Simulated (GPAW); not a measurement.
**Work function of 1T-BiSI monolayer at several levels**

Aim: the work function of both faces of 1T-BiSI monolayer, and its spread over functionals and bases. Where a layer proves gapped, the work function hangs on where the smearing puts the Fermi level, and the band edges take its place.

Calculated with GPAW 26.7.0; GPAW, PAW setups; layer in a repeated cell with vacuum, relaxation of atoms and in-plane cell, in the first sound run; inputs show where later runs differ.

### Step 1. The starting structure

The cell holds 3 atoms: 1 I, 1 Bi and 1 S. Cell: a = 4.237 Å, b = 4.237 Å, c = 18.971 Å, α = 90.0°, β = 90.0°, γ = 120.0°. Vacuum lies along c.

### Step 2. Relaxing the atoms

Forces are removed first; all later runs use this geometry.

run.py reads:

```python
import json
import numpy as np
from ase import Atoms
from ase.filters import FrechetCellFilter
from ase.optimize import BFGS
from gpaw import GPAW, PW

slab = Atoms(
    ['I', 'Bi', 'S'],
    positions=[
        [2.11850, 1.22312, 8.00000],
        [0.00000, 0.00000, 9.84917],
        [-0.00000, 2.44623, 10.97129]],
    cell=[[4.237, 0.0, 0.0], [-2.1185, 3.66935, 0.0], [0.0, 0.0, 18.9713]],
    pbc=[True, True, True])

slab.calc = GPAW(mode=PW(600), xc='PBE', kpts={'size': (9, 9, 1), 'gamma': True},
                 occupations={'name': 'fermi-dirac', 'width': 0.05}, nbands='160%',
                 convergence={'density': 1e-05}, maxiter=200,
                 symmetry={'tolerance': 1e-3}, txt='slab.txt')
result = {}
# The in-plane cell is free; stress needs a cell that repeats along all three vectors
path = []
opt = BFGS(FrechetCellFilter(slab, mask=[1, 1, 0, 0, 0, 1]), maxstep=0.2)
opt.attach(lambda: path.append((slab.get_potential_energy(), slab.positions.tolist(), slab.get_forces().tolist())))
result['relaxed'] = bool(opt.run(fmax=0.02, steps=45))
result['path'] = path
result['cell'] = slab.cell.tolist()
print('in-plane lattice', slab.cell.cellpar().round(4)[[0, 1, 5]])
energy = slab.get_potential_energy()
fermi = slab.calc.get_fermi_level()
v = slab.calc.get_electrostatic_potential().mean((0, 1)) - fermi
n = slab.calc.get_pseudo_density().mean((0, 1))
L = slab.cell[2, 2]
z = np.arange(len(v)) * L / len(v)
low, high = slab.positions[:, 2].min(), slab.positions[:, 2].max()
below, above = np.interp([low - 5.8, high + 5.8], z, v)
slopes = [np.interp(x, z, np.gradient(v, z)) for x in (low - 5.8, high + 5.8)]
eps = np.array([[slab.calc.get_eigenvalues(k, s) for k in range(len(slab.calc.get_ibz_k_points()))]
                for s in range(slab.calc.get_number_of_spins())]) - fermi
top, bottom = eps[eps < 0].max(), eps[eps > 0].min()
dipole = slab.get_dipole_moment()[2]
print(f'energy {energy:.4f} eV, Fermi level {fermi:.4f} eV, dipole {dipole:.5f} e A')
print(f'potential 5.8 A off the faces, from the Fermi level: lower {below:.4f} eV, upper {above:.4f} eV')
print(f'slope of the potential there: lower {slopes[0]:.5f}, upper {slopes[1]:.5f} eV/A')
print(f'nearest levels on the mesh: {top:.4f} and {bottom:.4f} eV')
print('magnetic moment', round(slab.get_magnetic_moment(), 3))
result.update(energy=energy, fermi=fermi, dipole=dipole, below=below, above=above, slopes=slopes, edges=[top, bottom],
              z=z.tolist(), v=v.tolist(), n=n.tolist(), positions=slab.positions.tolist(),
              forces=slab.get_forces(apply_constraint=False).tolist(), moments=slab.get_magnetic_moments().tolist())
json.dump(result, open('result.json', 'w'))
```

Started as:

```sh
OMP_NUM_THREADS=1 OPENBLAS_NUM_THREADS=1 python run.py
```

The program printed:

```text
Step          Energy          fmax
BFGS:    0      -11.115330        1.727501
BFGS:    1      -11.201296        1.435599
BFGS:    2      -11.387136        0.412128
BFGS:    3      -11.398742        0.292267
BFGS:    4      -11.407092        0.366594
BFGS:    5      -11.422577        0.424295
BFGS:    6      -11.444206        0.389851
BFGS:    7      -11.461951        0.232538
BFGS:    8      -11.470083        0.077694
BFGS:    9      -11.470973        0.004377
in-plane lattice [  4.1894   4.1894 120.    ]
energy -11.4710 eV, Fermi level -1.9178 eV, dipole -0.04856 e A
potential 5.8 A off the faces, from the Fermi level: lower 5.2415 eV, upper 5.3591 eV
slope of the potential there: lower -0.03055, upper -0.03052 eV/A
nearest levels on the mesh: -1.0332 and 0.9009 eV
magnetic moment 0.0
```

The job ended after 7.7 min (1 thread of Arm Neoverse V1, shared host; peak memory 0.42 GiB).

Numbers from this step:

| Item | Value |
| --- | --- |
| dipole along the normal | -0.04856 e·Å |
| levels nearest the Fermi level on the mesh | -1.033, 0.9009 eV from the Fermi level |

Electrostatic potential energy of an electron (without an applied field's), less the Fermi level, planar mean against z:

| z (Å) | electrostatic potential energy of an electron (without an applied field's), less the Fermi level, planar mean (eV) |
| --- | --- |
| 0.0 | 5.30 |
| 0.5 | 5.28 |
| 1.0 | 5.27 |
| 1.5 | 5.25 |
| 2.0 | 5.24 |
| 2.5 | 5.22 |
| 3.0 | 5.21 |
| 3.5 | 5.19 |
| 4.0 | 5.18 |
| 4.5 | 5.16 |
| 5.0 | 5.13 |
| 5.5 | 5.06 |
| 6.0 | 4.80 |
| 6.5 | 3.68 |
| 7.0 | -0.863 |
| 7.5 | -11.6 |
| 8.0 | -10.1 |
| 8.5 | -1.28 |
| 9.0 | -1.26 |
| 9.5 | -9.30 |
| 10.0 | -14.3 |
| 10.5 | -6.92 |
| 11.0 | -8.69 |
| 11.5 | -5.54 |
| 12.0 | 2.61 |
| 12.5 | 4.86 |
| 13.0 | 5.35 |
| 13.5 | 5.44 |
| 14.0 | 5.44 |
| 14.5 | 5.43 |
| 15.0 | 5.42 |
| 15.5 | 5.41 |
| 16.0 | 5.39 |
| 16.5 | 5.38 |
| 17.0 | 5.36 |
| 17.5 | 5.34 |
| 18.0 | 5.33 |
| 18.5 | 5.31 |

The pseudo valence density, planar mean oscillates, so the rows of the table below give means over windows of 0.5 Å about each position, cut where the curve ends. Its maxima inside the range that stand out by 2 % of the span (Å: e/Å³): 7.20: 0.254, 8.26: 0.273, 9.84: 0.963. Its minima: 7.73: 0.123, 8.78: 0.181.

Pseudo valence density, planar mean against z; means over each step:

| z (Å) | pseudo valence density, planar mean (e/Å³) |
| --- | --- |
| 4.0 | 4.3e-5 |
| 4.5 | 1.9e-4 |
| 5.0 | 8.9e-4 |
| 5.5 | 0.00407 |
| 6.0 | 0.0183 |
| 6.5 | 0.0742 |
| 7.0 | 0.200 |
| 7.5 | 0.183 |
| 8.0 | 0.214 |
| 8.5 | 0.227 |
| 9.0 | 0.209 |
| 9.5 | 0.535 |
| 10.0 | 0.836 |
| 10.5 | 0.442 |
| 11.0 | 0.312 |
| 11.5 | 0.246 |
| 12.0 | 0.135 |
| 12.5 | 0.0374 |
| 13.0 | 0.00823 |
| 13.5 | 0.00177 |
| 14.0 | 3.9e-4 |
| 14.5 | 8.5e-5 |

The relaxation lowered the energy of the cell by 0.356 eV (energies extrapolated to zero smearing; the optimiser's log prints free energies). The largest force left on a free atom is 0.0044 eV/Å.

### Step 3. The slab's potential

The work function is the vacuum plateau of the electrostatic potential less the Fermi level; a dipole layer lets the two faces have plateaus of their own.

This step: GPAW, PAW setups; slab in vacuum (GPAW 26.7.0).

The cell differs from the one that the last finished run ended in (c 18.971 → 19.520 Å).

Edit run.py of step 2 so:

```diff
@@ -3,4 +3,2 @@
 from ase import Atoms
-from ase.filters import FrechetCellFilter
-from ase.optimize import BFGS
 from gpaw import GPAW, PW
@@ -10,21 +8,14 @@
     positions=[
-        [2.11850, 1.22312, 8.00000],
-        [0.00000, 0.00000, 9.84917],
-        [-0.00000, 2.44623, 10.97129]],
-    cell=[[4.237, 0.0, 0.0], [-2.1185, 3.66935, 0.0], [0.0, 0.0, 18.9713]],
-    pbc=[True, True, True])
+        [2.09468, 1.20936, 8.00000],
+        [-0.00000, 0.00000, 10.18494],
+        [0.00000, 2.41872, 11.52005]],
+    cell=[[4.18935, -0.0, 0.0], [-2.09468, 3.62808, 0.0], [0.0, 0.0, 19.52]],
+    pbc=[True, True, False])
 
-slab.calc = GPAW(mode=PW(600), xc='PBE', kpts={'size': (9, 9, 1), 'gamma': True},
+slab.calc = GPAW(mode=PW(400), xc='PBE', kpts={'size': (9, 9, 1), 'gamma': True},
                  occupations={'name': 'fermi-dirac', 'width': 0.05}, nbands='160%',
                  convergence={'density': 1e-05}, maxiter=200,
+                 poissonsolver={'dipolelayer': 'xy'},
                  symmetry={'tolerance': 1e-3}, txt='slab.txt')
 result = {}
-# The in-plane cell is free; stress needs a cell that repeats along all three vectors
-path = []
-opt = BFGS(FrechetCellFilter(slab, mask=[1, 1, 0, 0, 0, 1]), maxstep=0.2)
-opt.attach(lambda: path.append((slab.get_potential_energy(), slab.positions.tolist(), slab.get_forces().tolist())))
-result['relaxed'] = bool(opt.run(fmax=0.02, steps=45))
-result['path'] = path
-result['cell'] = slab.cell.tolist()
-print('in-plane lattice', slab.cell.cellpar().round(4)[[0, 1, 5]])
 energy = slab.get_potential_energy()
```

The program printed:

```text
energy -11.4155 eV, Fermi level -2.0277 eV, dipole -0.03471 e A
potential 5.8 A off the faces, from the Fermi level: lower 5.1095 eV, upper 5.5238 eV
slope of the potential there: lower 0.00007, upper 0.00014 eV/A
nearest levels on the mesh: -1.0200 and 0.9131 eV
magnetic moment 0.0
```

Run time: 26 s. Hardware: 1 thread; peak memory 0.22 GiB.

This step gave:

```yaml
dipole_along_the_normal: -0.03471 e·Å
levels_nearest_the_fermi_level_on_the_mesh: -1.020, 0.9131 eV from the Fermi level
upper_work_function: 5.524 eV
lower_work_function: 5.109 eV
upper_ionisation_energy: 6.544 eV
```

The electrostatic potential energy of an electron (without an applied field's), less the Fermi level, planar mean by z:

z (Å), electrostatic potential energy of an electron (without an applied field's), less the Fermi level, planar mean (eV) and a bar from the least value:
```
      0.0        5.3 ##############################
      0.5        5.1 #############################
      1.0        5.1 #############################
      1.5        5.1 #############################
      2.0        5.1 #############################
      2.5        5.1 #############################
      3.0        5.1 #############################
      3.5        5.1 #############################
      4.0        5.1 #############################
      4.5        5.1 #############################
      5.0        5.1 #############################
      5.5        5.1 #############################
      6.0        5.0 #############################
      6.5        4.5 ############################
      7.0        2.5 #########################
      7.5       -4.8 ##############
      8.0      -13.7 
      8.5       -5.7 #############
      9.0       -0.2 #####################
      9.5       -3.7 ################
     10.0      -13.1 #
     10.5      -11.4 ####
     11.0       -6.0 ############
     11.5      -10.2 #####
     12.0       -1.1 ####################
     12.5        4.0 ############################
     13.0        5.2 #############################
     13.5        5.5 ##############################
     14.0        5.5 ##############################
     14.5        5.5 ##############################
     15.0        5.5 ##############################
     15.5        5.5 ##############################
     16.0        5.5 ##############################
     16.5        5.5 ##############################
     17.0        5.5 ##############################
     17.5        5.5 ##############################
     18.0        5.5 ##############################
     18.5        5.5 ##############################
     19.0        5.5 ##############################
```

The pseudo valence density, planar mean oscillates, so the rows of the table below give means over windows of 0.5 Å about each position, cut where the curve ends. Its maxima inside the range that stand out by 2 % of the span (Å: e/Å³): 7.52: 0.254, 8.54: 0.274, 10.17: 0.978. Its minima: 7.93: 0.129, 9.15: 0.180.

Table of pseudo valence density, planar mean by z; means over each step:

z (Å), pseudo valence density, planar mean (e/Å³) and a bar:
```
      4.5      0.000 
      5.0      0.000 
      5.5      0.002 
      6.0      0.008 
      6.5      0.033 #
      7.0      0.122 #####
      7.5      0.223 #########
      8.0      0.163 ######
      8.5      0.246 ##########
      9.0      0.200 ########
      9.5      0.275 ###########
     10.0      0.760 ##############################
     10.5      0.681 ###########################
     11.0      0.369 ###############
     11.5      0.277 ###########
     12.0      0.214 ########
     12.5      0.085 ###
     13.0      0.021 #
     13.5      0.004 
     14.0      0.001 
     14.5      0.000 
     15.0      0.000
```

The layer is gapped, so the Fermi level lies somewhere inside the gap, set by smearing and numerics, and these work functions are no property of the material; the band edges below the vacuum level are. The potential is flat to 1.4e-4 eV/Å where it is read, so the vacuum is wide enough.

### Step 4. Self-consistent run: xc = "vdW-DF2"

The same geometry under vdW-DF2, to see how far the functional moves the levels against the vacuum (the van der Waals functionals take revPBE setups).

Edit run.py of step 3 so:

```diff
@@ -14,3 +14,3 @@
 
-slab.calc = GPAW(mode=PW(400), xc='PBE', kpts={'size': (9, 9, 1), 'gamma': True},
+slab.calc = GPAW(mode=PW(400), xc='vdW-DF2', kpts={'size': (9, 9, 1), 'gamma': True},
                  occupations={'name': 'fermi-dirac', 'width': 0.05}, nbands='160%',
```

The program printed:

```text
energy -314.1008 eV, Fermi level -2.2684 eV, dipole -0.03602 e A
potential 5.8 A off the faces, from the Fermi level: lower 5.4606 eV, upper 5.8905 eV
slope of the potential there: lower 0.00005, upper 0.00015 eV/A
nearest levels on the mesh: -1.0133 and 0.9214 eV
magnetic moment 0.0
```

It took 36 s on 1 thread; peak memory 0.42 GiB.

Numbers from this step:

| Property | Result |
| --- | --- |
| dipole along the normal | -0.03602 e·Å |
| levels nearest the Fermi level on the mesh | -1.013, 0.9214 eV from the Fermi level |
| upper work function | 5.890 eV |
| lower work function | 5.461 eV |
| upper ionisation energy | 6.904 eV |

Table of electrostatic potential energy of an electron (without an applied field's), less the Fermi level, planar mean by z:

| z (Å) | electrostatic potential energy of an electron (without an applied field's), less the Fermi level, planar mean (eV) |
| --- | --- |
| 0.0 | 5.68 |
| 0.5 | 5.46 |
| 1.0 | 5.46 |
| 1.5 | 5.46 |
| 2.0 | 5.46 |
| 2.5 | 5.46 |
| 3.0 | 5.46 |
| 3.5 | 5.46 |
| 4.0 | 5.46 |
| 4.5 | 5.46 |
| 5.0 | 5.45 |
| 5.5 | 5.42 |
| 6.0 | 5.30 |
| 6.5 | 4.79 |
| 7.0 | 2.68 |
| 7.5 | -4.75 |
| 8.0 | -13.7 |
| 8.5 | -5.75 |
| 9.0 | -0.417 |
| 9.5 | -3.90 |
| 10.0 | -13.3 |
| 10.5 | -11.6 |
| 11.0 | -6.03 |
| 11.5 | -10.1 |
| 12.0 | -0.978 |
| 12.5 | 4.22 |
| 13.0 | 5.51 |
| 13.5 | 5.80 |
| 14.0 | 5.87 |
| 14.5 | 5.89 |
| 15.0 | 5.89 |
| 15.5 | 5.89 |
| 16.0 | 5.89 |
| 16.5 | 5.89 |
| 17.0 | 5.89 |
| 17.5 | 5.89 |
| 18.0 | 5.89 |
| 18.5 | 5.89 |
| 19.0 | 5.89 |

The pseudo valence density, planar mean oscillates, so the rows of the table below give means over windows of 1 Å about each position, cut where the curve ends. Its maxima inside the range that stand out by 2 % of the span (Å: e/Å³): 7.5: 0.254, 8.5: 0.274, 10.2: 0.977. Its minima: 7.9: 0.129, 9.2: 0.179.

The pseudo valence density, planar mean by z; means over each step:

| z (Å) | pseudo valence density, planar mean (e/Å³) |
| --- | --- |
| 4 | 3.3e-5 |
| 5 | 5.9e-4 |
| 6 | 0.0104 |
| 7 | 0.128 |
| 8 | 0.197 |
| 9 | 0.218 |
| 10 | 0.664 |
| 11 | 0.396 |
| 12 | 0.200 |
| 13 | 0.0272 |
| 14 | 0.00145 |
| 15 | 7.6e-5 |

Force by atom:

| atom | x (eV/Å) | y (eV/Å) | z (eV/Å) | size |
| --- | --- | --- | --- | --- |
| I1 | 0.000 | 0.000 | -0.603 | 0.603 |
| Bi2 | 0.000 | 0.000 | 0.062 | 0.062 |
| S3 | 0.000 | 0.000 | 0.542 | 0.542 |

The highest filled level lies 1.01 eV under the Fermi level, so the ionisation energy from the upper face is 5.890 + 1.01 = 6.904 eV, against 6.544 eV in the base run.

### Step 5. Self-consistent run: xc = "RPBE"

The same geometry under RPBE, to see how far the functional moves the levels against the vacuum.

Edit run.py of step 4 so:

```diff
@@ -14,3 +14,3 @@
 
-slab.calc = GPAW(mode=PW(400), xc='vdW-DF2', kpts={'size': (9, 9, 1), 'gamma': True},
+slab.calc = GPAW(mode=PW(400), xc='RPBE', kpts={'size': (9, 9, 1), 'gamma': True},
                  occupations={'name': 'fermi-dirac', 'width': 0.05}, nbands='160%',
```

The program printed:

```text
energy -10.5841 eV, Fermi level -1.9028 eV, dipole -0.03510 e A
potential 5.8 A off the faces, from the Fermi level: lower 4.9888 eV, upper 5.4077 eV
slope of the potential there: lower 0.00007, upper 0.00014 eV/A
nearest levels on the mesh: -1.0627 and 0.9450 eV
magnetic moment 0.0
```

Wall time 26 s (1 thread); peak memory 0.22 GiB.

Numbers from this step:

```
dipole along the normal                    : -0.03510 e·Å
levels nearest the Fermi level on the mesh : -1.063, 0.9450 eV from the Fermi level
upper work function                        : 5.408 eV
lower work function                        : 4.989 eV
upper ionisation energy                    : 6.470 eV
```

The highest filled level lies 1.06 eV under the Fermi level, so the ionisation energy from the upper face is 5.408 + 1.06 = 6.470 eV, against 6.544 eV in the base run.

### Step 6. OptPBE vdW: xc = "optPBE-vdW"

The same geometry under optPBE-vdW, to see how far the functional moves the levels against the vacuum (the van der Waals functionals take revPBE setups).

Edit run.py of step 5 so:

```diff
@@ -14,3 +14,3 @@
 
-slab.calc = GPAW(mode=PW(400), xc='RPBE', kpts={'size': (9, 9, 1), 'gamma': True},
+slab.calc = GPAW(mode=PW(400), xc='optPBE-vdW', kpts={'size': (9, 9, 1), 'gamma': True},
                  occupations={'name': 'fermi-dirac', 'width': 0.05}, nbands='160%',
```

The program printed:

```text
energy -47.1864 eV, Fermi level -2.1692 eV, dipole -0.03492 e A
potential 5.8 A off the faces, from the Fermi level: lower 5.3065 eV, upper 5.7233 eV
slope of the potential there: lower 0.00006, upper 0.00014 eV/A
nearest levels on the mesh: -1.0281 and 0.9362 eV
magnetic moment 0.0
```

The job ended after 36 s (1 thread; peak memory 0.42 GiB).

Numbers from this step:

| Item | Value |
| --- | --- |
| dipole along the normal | -0.03492 e·Å |
| levels nearest the Fermi level on the mesh | -1.028, 0.9362 eV from the Fermi level |
| upper work function | 5.723 eV |
| lower work function | 5.307 eV |
| upper ionisation energy | 6.751 eV |

The highest filled level lies 1.03 eV under the Fermi level, so the ionisation energy from the upper face is 5.723 + 1.03 = 6.751 eV, against 6.544 eV in the base run.

### Step 7. Self-consistent run: xc = "LDA"

The same geometry under LDA, to see how far the functional moves the levels against the vacuum.

Edit run.py of step 6 so:

```diff
@@ -14,3 +14,3 @@
 
-slab.calc = GPAW(mode=PW(400), xc='optPBE-vdW', kpts={'size': (9, 9, 1), 'gamma': True},
+slab.calc = GPAW(mode=PW(400), xc='LDA', kpts={'size': (9, 9, 1), 'gamma': True},
                  occupations={'name': 'fermi-dirac', 'width': 0.05}, nbands='160%',
```

The program printed:

```text
energy -12.9484 eV, Fermi level -2.3321 eV, dipole -0.03199 e A
potential 5.8 A off the faces, from the Fermi level: lower 5.4106 eV, upper 5.7926 eV
slope of the potential there: lower 0.00006, upper 0.00013 eV/A
nearest levels on the mesh: -0.9515 and 0.8481 eV
magnetic moment 0.0
```

Wall time 25 s (1 thread); peak memory 0.21 GiB.

This step gave:

| Property | Result |
| --- | --- |
| dipole along the normal | -0.03199 e·Å |
| levels nearest the Fermi level on the mesh | -0.9515, 0.8481 eV from the Fermi level |
| upper work function | 5.793 eV |
| lower work function | 5.411 eV |
| upper ionisation energy | 6.744 eV |

The highest filled level lies 0.951 eV under the Fermi level, so the ionisation energy from the upper face is 5.793 + 0.951 = 6.744 eV, against 6.544 eV in the base run.

### Step 8. Self-consistent run: xc = "revPBE"

The same geometry under revPBE, to see how far the functional moves the levels against the vacuum.

Edit run.py of step 7 so:

```diff
@@ -14,3 +14,3 @@
 
-slab.calc = GPAW(mode=PW(400), xc='LDA', kpts={'size': (9, 9, 1), 'gamma': True},
+slab.calc = GPAW(mode=PW(400), xc='revPBE', kpts={'size': (9, 9, 1), 'gamma': True},
                  occupations={'name': 'fermi-dirac', 'width': 0.05}, nbands='160%',
```

The program printed:

```text
energy -10.6650 eV, Fermi level -1.9170 eV, dipole -0.03479 e A
potential 5.8 A off the faces, from the Fermi level: lower 4.9950 eV, upper 5.4103 eV
slope of the potential there: lower 0.00007, upper 0.00014 eV/A
nearest levels on the mesh: -1.0533 and 0.9383 eV
magnetic moment 0.0
```

Wall time 26 s (1 thread); peak memory 0.22 GiB.

This step gave:

| Item | Value |
| --- | --- |
| dipole along the normal | -0.03479 e·Å |
| levels nearest the Fermi level on the mesh | -1.053, 0.9383 eV from the Fermi level |
| upper work function | 5.410 eV |
| lower work function | 4.995 eV |
| upper ionisation energy | 6.464 eV |

Table of electrostatic potential energy of an electron (without an applied field's), less the Fermi level, planar mean by z:

| z (Å) | electrostatic potential energy of an electron (without an applied field's), less the Fermi level, planar mean (eV) |
| --- | --- |
| 0 | 5.20 |
| 1 | 5.00 |
| 2 | 4.99 |
| 3 | 4.99 |
| 4 | 4.99 |
| 5 | 4.99 |
| 6 | 4.86 |
| 7 | 2.40 |
| 8 | -13.8 |
| 9 | -0.353 |
| 10 | -13.2 |
| 11 | -6.11 |
| 12 | -1.25 |
| 13 | 5.08 |
| 14 | 5.39 |
| 15 | 5.41 |
| 16 | 5.41 |
| 17 | 5.41 |
| 18 | 5.41 |
| 19 | 5.41 |

The highest filled level lies 1.05 eV under the Fermi level, so the ionisation energy from the upper face is 5.410 + 1.05 = 6.464 eV, against 6.544 eV in the base run.

(Continued in part 2 of 2.)

[Logs are printed without paths, hosts, clocks, repeated set-up lines and the standing remarks that a program may print on its own settings, such as how far it seeks lower states.]

[Hosts, paths, dates, database ids (printed as entryN), source tags and the programs' standing remarks are cut or masked in the printed files.]
